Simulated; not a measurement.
# SnO2 (2H monolayer): band gap by G0W0 on PBEsol

Aim: the quasiparticle gap of SnO2 (2H monolayer), starting from PBEsol.

Method: PBEsol, then G0W0 on it, plane waves, PAW.

This is a report of a sequence of runs, with most program output left out.

**1. The structure**

The cell holds 3 atoms: 1 Sn and 2 O. Its edges and angles: a = 2.605 Å, b = 2.605 Å, c = 32.300 Å, α = 90.0°, β = 90.0°, γ = 120.0°. Vacuum lies along c.

The start is a generated structure, not a measured one. The Coulomb interaction is cut off across the vacuum.

**2. Relaxing the structure**

A relaxation at this level of theory: leftover forces would pass straight into the levels.

This step: DFT, PBEsol, plane waves, PAW; PAW set soft_1.

Input file input.yaml:

```yaml
crystal:
  lattice:
    - [2.60473952, 0.0, 0.0]
    - [-1.30236976, 2.2557705946, 0.0]
    - [0.0, 0.0, 32.3]
  atoms:
    - { symbol: Sn, position: [0.3333333333, 0.6666666667, 0.5] }
    - { symbol: O, position: [0.6666666667, 0.3333333333, 0.5393685796] }
    - { symbol: O, position: [0.6666666667, 0.3333333333, 0.4606314204] }
  periodic: [true, true, false]
kpoints:
  mp_grid: { grid: [9, 9, 1] }
hamiltonian:
  xc: pbesol
  pseudopotentials: { kind: paw, paw: { folder: soft_1 }, xc_functional: pbe }
scf:
  occupations: { method: fermi_dirac, width: 0.02 }
relax:
  f_tol: 0.01
  max_steps: 100
  cell: {}
```

Command:

```console
> dft run input.yaml --threads 8 --pin off --max-ram 17510MiB --backend cpu --events-out ev --progress --plain --runs-dir out
```

The job ended after 6.4 s (8 threads of Arm Neoverse V2, shared host; peak memory 0.6 GiB; 40 s of CPU time).

Step by step:

```csv
step,energy less that of the first step (eV),largest force component (eV/Å),volume (Å³)
1,0.0000,1.8638,189.79
2,-1.9526,0.6741,208.96
3,-3.0148,0.2238,228.88
4,-3.4104,0.2167,249.35
5,-3.4243,0.1081,253.72
6,-3.4247,0.0054,254.27
7*,-3.6272,0.0256,254.27
8,-3.6525,0.0070,260.62
9,-3.6530,0.0042,262.76
10,-3.6532,0.0003,262.50
11*,-3.6566,0.0002,262.50
```

Relaxation steps marked * repeat the geometry before them on a plane-wave basis chosen anew for their cell, so energy and pressure can jump there.

Forces are held to the 12 operations that the run works with; a distortion that breaks them can't arise in this run.

```csv
cell as run,before,after,change
a (Å),2.605,3.063,+17.6 %
b (Å),2.605,3.063,+17.6 %
```

The atoms that moved most (Å, along periodic axes as changes of fractional coordinates times the final cell, across vacuum about the mean position):

```csv
atom,dx,dy,dz,length
O2,0.000,0.000,-0.051,0.051
O3,0.000,0.000,0.051,0.051
```

Final coordinates:

```xyz
3
Lattice="3.0634 0.0000 0.0000 -1.5317 2.6530 0.0000 0.0000 0.0000 32.3000" Properties=species:S:1:pos:R:3
Sn    0.0000    1.7686   16.1500
O     1.5317    0.8843   17.3710
O     1.5317    0.8843   14.9290
```

**3. The PBEsol band structure**

Levels along a band path, at the cheap level, show where the edges lie and whether the meshes to come will hold them.

The cell differs from the one that the last finished run ended in (c 32.300 → 28.100 Å).

Input file input.yaml:

```yaml
crystal:
  lattice:
    - [3.0633657874, 0.0, 0.0]
    - [-1.5316828937, 2.652952593, 0.0]
    - [0.0, 0.0, 28.1]
  atoms:
    - { symbol: Sn, position: [0.3333333333, 0.6666666667, 0.5] }
    - { symbol: O, position: [0.6666666667, 0.3333333333, 0.5434533073] }
    - { symbol: O, position: [0.6666666667, 0.3333333333, 0.4565466927] }
  periodic: [true, true, false]
kpoints:
  mp_grid: { grid: [9, 9, 1] }
  band_path:
    path:
      - [0, 0, 0]
      - [0.5, 0, 0]
      - [0.3333333333333, 0.3333333333333, 0]
      - [0, 0, 0]
    npoints: 10
hamiltonian:
  xc: pbesol
  pseudopotentials: { kind: paw, paw: { folder: soft_1 }, xc_functional: pbe }
scf:
  occupations: { method: fermi_dirac, width: 0.02 }
  n_extra_bands: 5
output:
  eigenvalues: true
  forces: true
  stress: true
  write_density: true
  write_potential: true
  elf: true
  volumetric_format: npy
```

Run time: 1.7 s. Hardware: 8 threads; peak memory 0.59 GiB; 12 s of CPU time.

Numbers from this step:

```yaml
filled_bands: 13
gap: 0.6922 eV
valence_top_at: K
conduction_bottom_at: Γ
least_direct_gap: 1.418 eV
cell_height: 28.10 Å
thickness_between_outer_atoms: 2.442 Å
ionisation_potential_top_face: 8.511 eV
electron_affinity_top_face: 7.819 eV
```

The gap is indirect, with the least direct gap 0.73 eV higher.

Electronic bands along the path, in eV, zero at the top of the highest nominally filled band:

```csv
point,band 10,band 11,band 12,band 13,band 14,band 15,band 16,band 17
Γ,-1.38,-0.82,-0.82,-0.73,0.69,5.82,8.25,8.46
halfway,-2.53,-2.09,-0.91,-0.40,2.68,6.99,8.04,9.47
M,-3.57,-2.75,-0.99,-0.07,3.94,4.49,9.54,10.76
halfway,-3.62,-3.09,-1.48,-0.04,4.52,4.74,10.11,10.16
K,-3.39,-3.09,-1.99,0.00,4.85,4.93,9.99,10.60
halfway,-2.75,-2.71,-1.11,-0.31,3.14,6.79,8.59,9.37
Γ,-1.38,-0.82,-0.82,-0.73,0.69,5.82,8.25,8.46
```

ELF in the ca plane at fractional y = 0.333, with atoms of O within 0.2 Å of it. It is the smooth field of the valence electrons, not physical close to the nuclei.

Ten even steps from '0' (0.00) to '9' (0.87), each cell a mean:
```
00000000000000001368885224788742000000000000
00000000000000013699888316879974100000000000
00000000000000013799668316748985200000000000
00000000000000002689887326889974100000000000
00000000000000001357875223687641000000000000
00000000000000000012222222232100000000000000
00000000000000000000012222110000000000000000
00000000000000000012332222333210000000000000
```
Columns run along c (16.0 Å, from fractional 0.19 to 0.76 of the cell), rows up along a (3.1 Å). Atoms in or near the plane, at fractional coordinates: O at (0.54, 0.67), O at (0.46, 0.67).

Electrostatic potential energy in the ca plane at fractional y = 0.333, with atoms of O within 0.2 Å of it. With pseudopotentials it is smooth inside the atoms' cores, unlike the true potential.

Ten even steps from '0' (-38 eV) to '9' (0 eV), each cell a mean:
```
99999999999999999998667667657999999999999999
99999999999999999993004776101799999999999999
99999999999999999981002785000599999999999999
99999999999999999994005776201899999999999999
99999999999999999998777656768999999999999999
99999999999999999999875324789999999999999999
99999999999999999999875213689999999999999999
99999999999999999999876435789999999999999999
```
Columns run along c (16.0 Å, from fractional 0.19 to 0.76 of the cell; values clipped at the 3rd and 97th percentile), rows up along a (3.1 Å). Atoms in or near the plane, at fractional coordinates: O at (0.54, 0.67), O at (0.46, 0.67).

**4. G0W0 on the 6×6×1 mesh**

Now the one-shot GW correction: screening in the RPA, then the self-energy of the levels asked for. This step takes PAW set soft_1 files.

This step: G0W0 on PBEsol, plane waves, PAW; PAW set soft_1.

input.yaml, the sections that differ from step 3:

```yaml
kpoints:
  mp_grid: { grid: [6, 6, 1] }
scf:
  occupations: { method: fixed }
  convergence: { dr2_threshold: 1.0e-10 }
gw:
  n_empty_bands: 442
  ecut_chi: 90.0
  qp_bands: [v2, c2]
  qp_kpoints: band_edges
  screening: { model: contour_deformation }
# crystal, hamiltonian: as in step 3
# output: removed
```

Elapsed: 1.8 min, on 8 threads; peak memory 5.5 GiB; 13 min of CPU time.

This step gave:

```
bands summed                                 : 455
plane waves in the screening matrix          : 457
q-points in the mesh                         : 36
G0W0 gap on the mesh                         : 2.496 eV
k of the valence top                         : 0.3333, 0.3333, 0
k of the conduction bottom                   : 0, 0, 0
starting gap on the mesh                     : 0.6913 eV
Z at the valence top                         : 0.6936
Z at the conduction bottom                   : 0.7445
least direct G0W0 gap on the computed points : 3.240 eV
```

The gap on the mesh goes from 0.69 eV to 2.50 eV, a correction of +1.80 eV. Between the two edge states, bare exchange in place of the xc potential would open the gap by 8.45 eV, and correlation takes back 6.65 eV.

Limits: finite bands, cutoff and mesh; coarse mesh for a sheet; no spin-orbit coupling. v1 is the top filled band, c1 the lowest empty one. Levels before and after the correction, in eV, zero at the valence-band top of each column:

```csv
,conduction bottom,valence top
Kohn-Sham,0.69,0.00
G0W0,2.50,0.00
```

```csv
,level,occupation,energy (eV)
Kohn-Sham,Γ v2,2,-0.822
Kohn-Sham,Γ v1,2,-0.726
Kohn-Sham,Γ c1,0,0.691
Kohn-Sham,Γ c2,0,5.819
Kohn-Sham,(0.333 0.333 0) v2,2,-1.994
Kohn-Sham,(0.333 0.333 0) v1,2,0.000
Kohn-Sham,(0.333 0.333 0) c1,0,4.853
Kohn-Sham,(0.333 0.333 0) c2,0,4.931
G0W0,Γ v2,2,-0.743
G0W0,Γ v1,2,-0.775
G0W0,Γ c1,0,2.496
G0W0,Γ c2,0,7.628
G0W0,(0.333 0.333 0) v2,2,-2.052
G0W0,(0.333 0.333 0) v1,2,0.000
G0W0,(0.333 0.333 0) c1,0,6.907
G0W0,(0.333 0.333 0) c2,0,7.234
```

The parts of the quasiparticle energy at the two band edges (eV; QP = start + Σx + Σc − Vxc):

```csv
run,edge,start,Σx,Σc,Vxc,Z,QP
G0W0,valence top,-8.51,-26.43,4.80,-20.86,0.69,-9.27
G0W0,conduction bottom,-7.82,-14.23,-1.84,-17.11,0.74,-6.78
```

**5. Spin-orbit coupling**

Spin-orbit coupling can split or shift the edges; a non-collinear run measures by how much.

This step: DFT, PBEsol with spin-orbit coupling, plane waves, PAW; PAW set soft_1.

Input file input.yaml:

```yaml
crystal:
  lattice:
    - [3.0633657874, 0.0, 0.0]
    - [-1.5316828937, 2.652952593, 0.0]
    - [0.0, 0.0, 28.1]
  atoms:
    - { symbol: Sn, position: [0.3333333333, 0.6666666667, 0.5] }
    - { symbol: O, position: [0.6666666667, 0.3333333333, 0.5434533073] }
    - { symbol: O, position: [0.6666666667, 0.3333333333, 0.4565466927] }
  periodic: [true, true, false]
kpoints:
  mp_grid: { grid: [9, 9, 1] }
  band_path:
    path:
      - [0, 0, 0]
      - [0.5, 0, 0]
      - [0.3333333333333, 0.3333333333333, 0]
      - [0, 0, 0]
    npoints: 10
hamiltonian:
  xc: pbesol
  pseudopotentials: { kind: paw_fr, paw: { folder: soft_1 }, xc_functional: pbe }
scf:
  occupations: { method: fermi_dirac, width: 0.02 }
  n_extra_bands: 10
magnetization:
  noncollinear: true
  spin_orbit: true
output:
  eigenvalues: true
  forces: true
  stress: true
```

Run time: 9.7 s. Hardware: 8 threads; peak memory 1.4 GiB; 73 s of CPU time.

Numbers from this step:

```yaml
filled_bands: 26
gap: 0.6940 eV
valence_top_at: K
conduction_bottom_at: Γ
least_direct_gap: 1.421 eV
cell_height: 28.10 Å
thickness_between_outer_atoms: 2.442 Å
ionisation_potential_top_face: 8.509 eV
electron_affinity_top_face: 7.815 eV
```

The gap is that of PBEsol.

With spin-orbit coupling the PBEsol gap goes from 0.692 eV to 0.694 eV, a change of +0.002 eV, read at the same corners and edge points and on the mesh. Added to the G0W0 gap, 2.496 eV, it gives 2.498 eV.

**6. Summary of results**

```yaml
pbesol_gap: 0.69 eV, indirect
g0w0_gap_on_the_mesh: 2.50 eV, from k = (0.333, 0.333, 0.000) to k = Γ
with_the_spin_orbit_change: 2.50 eV
gw_settings: 6×6×1 mesh, 442 empty bands, screening to 90 eV, PAW set soft_1 files
known_limits: not at the basis limit; coarse mesh for a sheet
```

What this shows: G0W0 changes the gap by +1.80 eV, from 0.69 eV to 2.50 eV on the mesh: the valence edge shifts by −0.76 eV and the conduction edge by +1.04 eV on the run's own scale; in a sheet such absolute shifts are far from their band limit. Z is 0.69 and 0.74 at the edges. The GW step took 1.8 min, about 61 times the 1.7 s of the PBEsol step. Bands and cutoff are finite, so the gap is not at the basis limit. The miss can reach some tenths of an eV and take either sign; the mesh is an error of its own. The mesh in the plane is coarse for a sheet; gap and any exciton binding can still move on denser ones.

[Paths, hosts, dates, memory and timing lines, banners, echoed tables and standing remarks are left out of the program output.]

[Logs are printed without paths, hosts, clocks, repeated set-up lines and the standing remarks that a program may print on its own settings, such as how far it seeks lower states.]

[Runs of the session that timed out or met a known fault of the program may be left out.]

[Cells called generated may have been cut or substituted from an entry of the Crystallography Open Database or the Materials Project.]

[Hosts, paths, dates, database ids (printed as entryN), source tags and the programs' standing remarks are cut or masked in the printed files.]
